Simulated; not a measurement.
# The 2H-CrSeTe monolayer between two gates

Aim: charge, voltage and capacitance of the 2H-CrSeTe monolayer in a field-effect set-up.

Program: an electronic-structure code. Level of theory: plane-wave DFT, PBE-D3(BJ), built-in PAW. Results are calculated unless marked as measured.

## (1) Set-up

The cell holds 3 atoms: 1 Te, 1 Cr and 1 Se. Its edges and angles: a = 3.450 Å, b = 3.450 Å, c = 37.412 Å, α = 90.0°, β = 90.0°, γ = 120.0°. Vacuum lies along c.

As a file:

```cif
data_structure
_symmetry_space_group_name_H-M 'P 1'
_symmetry_Int_Tables_number 1
_cell_length_a 3.4500
_cell_length_b 3.4500
_cell_length_c 37.4117
_cell_angle_alpha 90.000
_cell_angle_beta 90.000
_cell_angle_gamma 120.000
_cell_volume 385.63
loop_
_atom_site_label
_atom_site_type_symbol
_atom_site_fract_x
_atom_site_fract_y
_atom_site_fract_z
_atom_site_occupancy
Te1 Te 0.33333 0.66667 0.45708 1
Cr2 Cr 0.00000 0.00000 0.50384 1
Se3 Se 0.33333 0.66667 0.54292 1
```

## (2) Relaxation

The starting cell is a guess, so the in-plane lattice and the atoms are relaxed first, with the slab cut off from its images along the normal.

input.yaml

```yaml
crystal:
  lattice:
    - [3.45, 0.0, 0.0]
    - [-1.725, 2.9877876431, 0.0]
    - [0.0, 0.0, 37.4116783408]
  atoms:
    - { symbol: Te, position: [0.3333333333, 0.6666666667, 0.4570765269] }
    - { symbol: Cr, position: [0.0, 0.0, 0.5038365676] }
    - { symbol: Se, position: [0.3333333333, 0.6666666667, 0.5429234731] }
  periodic: [true, true, false]
kpoints:
  mp_grid: { grid: [12, 12, 1] }
hamiltonian:
  xc: pbe
  dispersion: d3bj
scf:
  occupations: { method: fermi_dirac, width: 0.05 }
  convergence: { dr2_threshold: 1.0e-09 }
relax:
  f_tol: 0.004
  max_steps: 90
  cell: {}
output:
  write_potential: true
  write_density: true
  volumetric_format: npy
```

The run is started by

```sh
$ dft run input.yaml --threads 4 --pin off --max-ram 12288MiB --backend cpu --events-out ev --progress --plain --runs-dir out
```

Numbers of over 12 decimals in the logs are rounded to 6 here.

The program printed:

```text
Warning: relax.cell: scf.convergence.dr2_threshold = 1e-9 eV is looser than the 1.71872055839e-10 eV advised for a relaxation that steers and ends on the stress (1e-10 eV for each atom of the cell: 3, times the square of relax.cell.stress_2d_tol = 0.05 N/m over 13.2 Å (the atoms' height at the walk's start and 5 Å past either face), 3.785e-2 GPa, over a crystal's default 0.05). What an SCF threshold leaves in a stress goes as its square root, and in the free energy as the threshold itself, and one threshold admits the most on a small cell: [figures from the program's tests cut] Set scf.convergence.dr2_threshold to 1.71872055839e-10 eV or tighter. [rest of the remark cut]
Engine: dft, aarch64-unknown-linux-gnu
Pseudopotentials: kind: paw
Pseudopotential: Te, paw, valence charge 16, recommended cutoff 420 eV (normal), Te.paw
Pseudopotential: Cr, paw, valence charge 14, recommended cutoff 420 eV (normal), Cr.paw
Pseudopotential: Se, paw, valence charge 16, recommended cutoff 420 eV (normal), Se.paw
Functional definition: PBE
  parameter kappa = 0.804
  parameter beta = 0.066725
  exchange = pbe_x(kappa = kappa, mu = beta*pi^2/3)
  correlation = pbe_c(beta = beta)
Crystal: 3 atoms, lattice volume = 385.635 Å³
Basis set: ecut = 420 eV, 7493 PW (Γ), exchange–correlation on 48×48×512 points (8 copies of the dense FFT grid, shifted against one another)
Bands: 28, of which v1, the nominal top of the filled ones, is band 23 counted from 1 (22 counted from 0)
Symmetry: 6 space group operations
Space group: P3m1 (ITA 156), of the structure as read, at distance tolerance 7.3e-5 Å
k-points: 19 of 144 (time reversal used)
Non-local potential: Te, projectors of the file, l = 0: 2, l = 1: 2, l = 2: 2, l = 3: 2
Non-local potential: Cr, projectors of the file, l = 0: 3, l = 1: 2, l = 2: 3, l = 3: 1
Non-local potential: Se, projectors of the file, l = 0: 2, l = 1: 2, l = 2: 3, l = 3: 1
PAW form: soft (Blöchl's): semilocal exchange-correlation on the pseudo side does not see the compensation charge
PAW one-centre angular grid: Te, 590 points (default); XC on 64 Gauss nodes
PAW one-centre angular grid: Cr, 590 points (default); XC on 64 Gauss nodes
PAW one-centre angular grid: Se, 590 points (default); XC on 64 Gauss nodes
Initial density: superposition of atomic densities (neutral atoms: chi_scale 0, normalization atom), corrected by the library's trained network
Initial wavefunctions: pseudopotential atomic-orbital guess
Functional: x = pbe(κ = 0.804, μ = 0.219515), c = pbe(β = 0.066725)
SCF iter   1: F=—  HF=-15828.427864 eV  |F-HF|=—  |Δ(HF+E_count)|=         —  Δρ=1.79e-3  dr2=1.30e-2  ethr=1.77e-3  ⟨swp⟩=15.6  Hψ=3718  notcnv=0
preconditioner: auto → LDOS  [insulator: Δε(μ)=0.289 eV  Ē_g=6.835 eV  σ=0.050 eV  W_gap=0.89  n_scr=22 (ndim 8)  ℏωp=8.0 eV  f_vac=0.805  D(μ)=0.14/eV (n_scr^D=2)  ε∞_Penn≈2.4  β→1.0]
SCF iter   2: F=—  HF=-15828.430767 eV  |F-HF|=—  |Δ(HF+E_count)|=   2.90e-3  Δρ=2.72e-3  dr2=5.32e-2  ethr=2.83e-5  ⟨swp⟩=4.4  Hψ=1627  notcnv=0  defer=3
SCF iter   3: F=—  HF=-15828.431418 eV  |F-HF|=—  |Δ(HF+E_count)|=   6.50e-4  Δρ=3.36e-3  dr2=8.10e-2  ethr=2.83e-5  ⟨swp⟩=3.5  Hψ=1109  notcnv=0  defer=3
SCF iter   4: F=—  HF=-15828.428180 eV  |F-HF|=—  |Δ(HF+E_count)|=   3.24e-3  Δρ=2.24e-3  dr2=3.38e-2  ethr=2.83e-5  ⟨swp⟩=2.1  Hψ=612  notcnv=0  defer=3
SCF iter   5: F=—  HF=-15828.425976 eV  |F-HF|=—  |Δ(HF+E_count)|=   2.20e-3  Δρ=4.17e-4  dr2=2.24e-3  ethr=2.83e-5  ⟨swp⟩=2.6  Hψ=734  notcnv=0  defer=3
SCF iter   6: F=—  HF=-15828.425786 eV  |F-HF|=—  |Δ(HF+E_count)|=   1.90e-4  Δρ=8.24e-5  dr2=4.44e-5  ethr=4.87e-6  ⟨swp⟩=2.1  Hψ=720  notcnv=0  defer=3
SCF iter   7: F=—  HF=-15828.425790 eV  |F-HF|=—  |Δ(HF+E_count)|=   4.21e-6  Δρ=1.38e-5  dr2=1.09e-6  ethr=9.65e-8  ⟨swp⟩=3.1  Hψ=887  notcnv=0  defer=3
SCF iter   8: F=—  HF=-15828.425787 eV  |F-HF|=—  |Δ(HF+E_count)|=   3.01e-6  Δρ=5.29e-6  dr2=1.54e-7  ethr=2.37e-9  ⟨swp⟩=4.6  Hψ=1336  notcnv=0  defer=3
SCF iter   9: F=—  HF=-15828.425787 eV  |F-HF|=—  |Δ(HF+E_count)|=   4.07e-7  Δρ=1.47e-6  dr2=7.71e-9  ethr=3.34e-10  ⟨swp⟩=3.3  Hψ=933  notcnv=0  defer=3
SCF iter  10: F=-15828.425787 eV  HF=-15828.425787 eV  |F-HF|=5.74e-9  |Δ(HF+E_count)|=   4.60e-8  Δρ=4.98e-7  dr2=9.60e-10  ethr=2.17e-12  ⟨swp⟩=10.8  Hψ=4564  notcnv=0
WARN: dispersion: an atom stands within reach of a switch of its C6 between two reference coordination numbers of its element: through that C6 alone, e_disp changes by 0.025 eV or more while the distances to its neighbours run over a stretch of 0.05 Å that contains this geometry (sites counted from 0 in the run's list of atoms or, in a supercell that it derives, in that cell's: here a list of 3) — site 1 (Cr): coordination number 6.243 (about 6.03 to 6.45 with every neighbour 0.05 Å farther or nearer), switch near 6.223 between the references 10.619 (weight 0.81) and 1.827 (weight 0.19), e_disp changing by some 0.19 eV. [rest of the remark cut]
SCF 1 converged in 10 iterations: F = -15828.425787 eV  dr2 = 9.60e-10
  Residual-converged pass: ⟨swp⟩=1.2  Hψ=612  notcnv=0  max |occ|·‖R‖ = 6.9e-9 eV (tolerance 1.0e-8 eV)  dr2=9.60e-10  dr2_onsite=1.42e-10  max |Δocc| = 3.0e-13
  greatest PAW one-centre occupation: 1.000 electrons in one spin orbital (limit 2), on the Cr atom at site 1 (counted from 0), in its partial waves of l = 0
relax step   1: F+E_penalty+E_count = -15828.42578734 eV  Δ(F+E_penalty+E_count) = +0.000e0 eV  max|allowed force component| = 1.483e0 eV/Å  Δτ_max = 0.0000 Å  P = +11.819 N/m  Ω = 385.635 Å³  fix = [c, alpha, beta]  reactions: c +0.000 N/m  (10 SCF iters, accepted)
Crystal: 3 atoms, lattice volume = 423.999 Å³
Basis set: ecut = 420 eV, 8165 PW (Γ), exchange–correlation on 48×48×512 points (8 copies of the dense FFT grid, shifted against one another)
Initial density: handed on by an earlier stage of this run
Initial wavefunctions: those handed on with the density
iter 1 solved again at ethr=7.00e-4 eV; its pass at ethr=3.10e-3 eV (dr2=3.22e-1 eV) is discarded
SCF iter   1: F=—  HF=-15827.806604 eV  |F-HF|=—  |Δ(HF+E_count)|=         —  Δρ=5.87e-3  dr2=3.26e-1  ethr=7.00e-4  ⟨swp⟩=2.0  Hψ=4093  notcnv=0
preconditioner: auto → LDOS  [insulator: Δε(μ)=0.217 eV  Ē_g=6.105 eV  σ=0.050 eV  W_gap=0.79  n_scr=22 (ndim 8)  ℏωp=7.7 eV  f_vac=0.797  D(μ)=0.39/eV (n_scr^D=4)  ε∞_Penn≈2.6  β→1.0]
SCF iter   2: F=—  HF=-15829.149040 eV  |F-HF|=—  |Δ(HF+E_count)|=    1.34e0  Δρ=5.42e-2  dr2=2.93e1  ethr=7.00e-4  ⟨swp⟩=6.1  Hψ=1616  notcnv=0  defer=1  recentre
[...]
relax step  15: F+E_penalty+E_count = -15828.54720550 eV  Δ(F+E_penalty+E_count) = -1.027e-5 eV  max|allowed force component| = 2.470e-2 eV/Å  Δτ_max = 0.0001 Å  P = +0.021 N/m  Ω = 386.017 Å³  energy of the carried Pulay correction = -1.156e-5 eV  fix = [c, alpha, beta]  reactions: c +0.000 N/m  (6 SCF iters, accepted)
relax step  16: F+E_penalty+E_count = -15828.54720909 eV  Δ(F+E_penalty+E_count) = -3.593e-6 eV  max|allowed force component| = 2.431e-2 eV/Å  Δτ_max = 0.0002 Å  P = +0.011 N/m  Ω = 385.992 Å³  energy of the carried Pulay correction = -1.079e-5 eV  fix = [c, alpha, beta]  reactions: c +0.000 N/m  (6 SCF iters, accepted)
relax step  17: F+E_penalty+E_count = -15828.54721463 eV  Δ(F+E_penalty+E_count) = -5.535e-6 eV  max|allowed force component| = 2.223e-2 eV/Å  Δτ_max = 0.0005 Å  P = +0.012 N/m  Ω = 385.933 Å³  energy of the carried Pulay correction = -9.016e-6 eV  fix = [c, alpha, beta]  reactions: c +0.000 N/m  (7 SCF iters, accepted)
relax step  18: F+E_penalty+E_count = -15828.54721728 eV  Δ(F+E_penalty+E_count) = -2.657e-6 eV  max|allowed force component| = 2.052e-2 eV/Å  Δτ_max = 0.0001 Å  P = +0.013 N/m  Ω = 385.922 Å³  energy of the carried Pulay correction = -8.686e-6 eV  fix = [c, alpha, beta]  reactions: c +0.000 N/m  (5 SCF iters, accepted)
relax step  19: F+E_penalty+E_count = -15828.54723428 eV  Δ(F+E_penalty+E_count) = -1.699e-5 eV  max|allowed force component| = 6.323e-4 eV/Å  Δτ_max = 0.0012 Å  P = -0.002 N/m  Ω = 385.988 Å³  energy of the carried Pulay correction = -1.067e-5 eV  fix = [c, alpha, beta]  reactions: c -0.000 N/m  (8 SCF iters, accepted)
Initial wavefunctions: pseudopotential atomic-orbital guess (no wavefunctions were taken with the density)
iter 1 solved again at ethr=7.85e-6 eV; its pass at ethr=3.10e-3 eV (dr2=3.61e-3 eV) is discarded
SCF iter   1: F=—  HF=-15828.545507 eV  |F-HF|=—  |Δ(HF+E_count)|=         —  Δρ=5.47e-5  dr2=3.11e-7  ethr=7.85e-6  ⟨swp⟩=4.6  Hψ=5119  notcnv=0
eigensolver tolerance schedule: the retry pair's looser diagonalisation over-reported the residual by 11598.74 of it (diagonalisation noise at an unbounded share of the residual, at the tolerance the schedule requests for it); recorded, not acted on — ethr = c·dr2/N_el stays at c = 1.0e-1
preconditioner: auto → Resta (q_TF=auto, 1.914 Å⁻¹)  ε∞=2.4  [insulator: Δε(μ)=0.393 eV  Ē_g=6.714 eV  σ=0.050 eV  W_gap=0.96  n_scr=22 (ndim 8)  ℏωp=8.0 eV  f_vac=0.802  D(μ)=0.06/eV (n_scr^D=0)  ε∞_Penn≈2.4  vacuum switching on, ρ_ref=3.3e-3 e/Å³]
SCF iter   2: F=—  HF=-15828.546572 eV  |F-HF|=—  |Δ(HF+E_count)|=   1.06e-3  Δρ=3.01e-5  dr2=1.02e-6  ethr=6.77e-10  ⟨swp⟩=6.0  Hψ=1880  notcnv=0
SCF iter   3: F=—  HF=-15828.546815 eV  |F-HF|=—  |Δ(HF+E_count)|=   2.43e-4  Δρ=2.82e-5  dr2=2.83e-6  ethr=6.77e-10  ⟨swp⟩=3.0  Hψ=923  notcnv=0  recentre
SCF iter   4: F=—  HF=-15828.547127 eV  |F-HF|=—  |Δ(HF+E_count)|=   3.13e-4  Δρ=7.90e-6  dr2=2.62e-8  ethr=6.77e-10  ⟨swp⟩=3.3  Hψ=859  notcnv=0
SCF iter   5: F=—  HF=-15828.547226 eV  |F-HF|=—  |Δ(HF+E_count)|=   9.92e-5  Δρ=2.63e-6  dr2=2.63e-8  ethr=5.70e-11  ⟨swp⟩=3.7  Hψ=905  notcnv=0
SCF iter   6: F=-15828.547247 eV  HF=-15828.547247 eV  |F-HF|=2.83e-7  |Δ(HF+E_count)|=   2.07e-5  Δρ=3.43e-7  dr2=2.73e-10  ethr=2.17e-12  ⟨swp⟩=17.2  Hψ=4836  notcnv=0
WARN: dispersion: an atom stands within reach of a switch of its C6 between two reference coordination numbers of its element: through that C6 alone, e_disp changes by 0.025 eV or more while the distances to its neighbours run over a stretch of 0.05 Å that contains this geometry (sites counted from 0 in the run's list of atoms or, in a supercell that it derives, in that cell's: here a list of 3) — site 1 (Cr): coordination number 6.180 (about 5.95 to 6.41 with every neighbour 0.05 Å farther or nearer), switch near 6.223 between the references 1.827 (weight 0.95) and 10.619 (weight 0.05), e_disp changing by some 0.19 eV. [rest of the remark cut]
SCF 20 converged in 6 iterations: F = -15828.547247 eV  dr2 = 2.73e-10
relax step  20: F+E_penalty+E_count = -15828.54724745 eV  Δ(F+E_penalty+E_count) = -1.317e-5 eV  max|allowed force component| = 6.349e-4 eV/Å  Δτ_max = 0.0000 Å  P = -0.003 N/m  Ω = 385.988 Å³  fix = [c, alpha, beta]  reactions: c -0.000 N/m  stress off target by 2.66e-3 N/m on what of the cell is left free  SCF on the basis re-selected at this cell (its energy is not comparable with the rows above)  (6 SCF iters)
basis re-selected at this cell: Δ(F+E_penalty+E_count) = -1.317e-5 eV, ΔP = -0.000 N/m vs the last step (what re-selecting the basis moved, of the pressure what is left beyond the Pulay correction that the steps carried, after the strain that the cell walked since its last selection, with what the two solves' SCF thresholds leave and, on support functions, any second-order correction that the steps lacked; it is no m [...]
WARN: The output density's exchange-correlation potential varies sharply where the density is thin. Do not read a vacuum level from v_tot or v_xc, or from such a field of the output density. On a cell that repeats whose density bears no net charge and no dipole along the vacuum's axis use v_es (v_loc + v_h of the components); under efield.dipole_correction with no amplitude use v_es + v_field, which holds any externa [...]
SCF converged after 6 iterations
Free energy (F): -15828.547247 eV
Harris-Foulkes:  -15828.547247 eV  (|F-HF|=2.83e-7)
Internal energy: -15828.546370 eV  (E = F + TS)
E sigma→0 (E₀):  -15828.546809 eV
Entropy (-TS):   -0.000877 eV (-0.292 meV/atom)
Fermi energy:    -4.797178 eV
--- Per-component energies (eV) ---
  E_band       = -1554.682907
  E_kinetic    = 640.282865
  E_local      = -147533.181766  (includes V_loc(G=0)·N_el)
  E_nonlocal   = -826.008151
  E_hartree    = 73472.540950
  E_xc         = -366.971896
  E_vxc        = -378.858597  (∫ρ·V_xc dr)
  E_paw        = -7769.565326  (= ΣΔE_a)
  E_vpaw       = -401.999760  (= ΣTr[D̂ρ^β])
  E_aug_tail   = -0.000411  (compensation charges beyond the density's cutoff)
  E_ewald      = 66555.442898
  E_disp       = -1.085533  (pairwise vdW)
  E_smearing   = -0.000877  (= −TS)
  E_closure    = -0.000000  (closes the sum)
  Σ components = -15828.547247   (vs F -15828.547247, Δ=0.00e0)
--- Forces (eV/Å), atoms counted from 1 ---
  atom   1  Te     0.00000000    -0.00000000     0.00052661
  atom   2  Cr    -0.00000000     0.00000000     0.00010772
  atom   3  Se     0.00000000    -0.00000000    -0.00063512
  max |Σ_I F_I| component: 7.93e-7 eV/Å
--- 2D stress c σ (N/m, compression-positive) ---
       -0.002664       0.000000      -0.000000
        0.000000      -0.002664      -0.000000
       -0.000000      -0.000000      -0.000000
  P = ½ c Tr σ = -0.0027 N/m
--- Band table (eV; the first three rows and the last of 19) ---
  k-point 0: bands = [... 19 lower, -6.7233, -5.7794, -5.7794, -5.0033, -2.7737, -2.7737, -2.0399, -2.0399, ... 1 higher]
  k-point 1: bands = [... 19 lower, -6.6822, -5.8640, -5.8513, -5.0242, -3.0807, -2.8261, -2.6264, -2.1651, ... 1 higher]
  k-point 2: bands = [... 19 lower, -6.6763, -6.1199, -5.9980, -5.1533, -3.5993, -3.4340, -3.0934, -2.3206, ... 1 higher]
  k-point 18: bands = [... 19 lower, -8.1541, -8.1160, -6.3886, -5.1664, -4.6106, -3.6850, -3.6799, -2.3468, ... 1 higher]
  the weakly bound empty levels are not read free of the cell's end (no_gap_told)
--- Relaxed structure (19 steps of the walk, 13 accepted, 1 SCFs on fresh bases) ---
  F+E_penalty+E_count = -15828.54724745 eV   max|allowed force component| = 6.349e-4 eV/Å   (the final SCF, on the basis selected at the relaxed cell)
  cell:  # Å, volume = 385.9876 Å³
    - [3.451579, 0.0, 0]
    - [-1.725789, 2.989155, 0]
    - [0, 0, 37.4116783408]
  atoms:
    - { symbol: Te, position: [0.333333, 0.666667, 0.456111] }
    - { symbol: Cr, position: [0, -2.8783559898885975e-17, 0.503768] }
    - { symbol: Se, position: [0.333333, 0.666667, 0.543958] }
```

Run time: 96 s. Hardware: 4 threads of Arm Neoverse V2, shared host; peak memory 0.77 GiB.

This run has no spin polarisation, although Cr can carry a moment.

Step by step:

```
step  energy less that of the first step (eV)  largest force component (eV/Å)  volume (Å³)
   1                                   0.0000                          1.4834       385.63
   2                                   0.6495                          2.0976       424.00
   3                                   0.0972                          1.1586       404.29
   4                                  -0.0624                          0.6666       393.85
   5                                  -0.1013                          0.5919       389.68
   6                                  -0.0733                          0.2159       361.88
   7                                  -0.0249                          0.1126       376.00
   8                                   0.0069                          0.4120       383.09
   9                                  -0.1098                          1.1736       386.47
  10                                  -0.1148                          0.4765       387.67
  11                                  -0.1198                          0.2783       386.84
  12                                  -0.1197                          0.3998       385.42
  13                                  -0.1213                          0.0779       386.23
  14                                  -0.1214                          0.0431       385.97
  15                                  -0.1214                          0.0247       386.02
  16                                  -0.1214                          0.0243       385.99
  17                                  -0.1214                          0.0222       385.93
  18                                  -0.1214                          0.0205       385.92
  19                                  -0.1214                          0.0006       385.99
 20*                                  -0.1215                          0.0006       385.99
```

Relaxation steps marked * repeat the geometry before them on a plane-wave basis chosen anew for their cell, so energy and pressure can jump there. Relaxation steps 2, 3, 6, 7, 8, 12 were tried and not accepted.

Forces are held to the 6 operations that the run works with; a distortion that breaks them can't arise in this run.

```
cell as run  before  after  change
      a (Å)   3.450  3.452  +0.0 %
      b (Å)   3.450  3.452  +0.0 %
```

The atoms that moved most (Å, along periodic axes as changes of fractional coordinates times the final cell, across vacuum about the mean position):

```
atom     dx     dy      dz  length
 Se3  0.000  0.000   0.039   0.039
 Te1  0.000  0.000  -0.036   0.036
```

Final coordinates:

```
Te Cr Se
1.0
     3.45158    0.00000    0.00000
    -1.72579    2.98915    0.00000
     0.00000    0.00000   37.41168
Te Cr Se
1 1 1
Direct
  0.33333 0.66667 0.45611
  0.00000 0.00000 0.50377
  0.33333 0.66667 0.54396
```

Numbers from this step:

```
energy at zero smearing : -15828.5468 eV
```

The lattice constant a goes from 3.450 to 3.452 Å.

(Part 1 of 4 ends here.)

[Logs are printed without paths, hosts, clocks, repeated set-up lines and the standing remarks that a program may print on its own settings, such as how far it seeks lower states.]

[Hosts, paths, dates, database ids (printed as entryN), source tags and the programs' standing remarks are cut or masked in the printed files.]

[Maps of the electrostatic potential energy from the program leave out the sawtooth potential of an applied field or a dipole correction, so their vacuum need not be flat; planar profiles and work functions include it.]
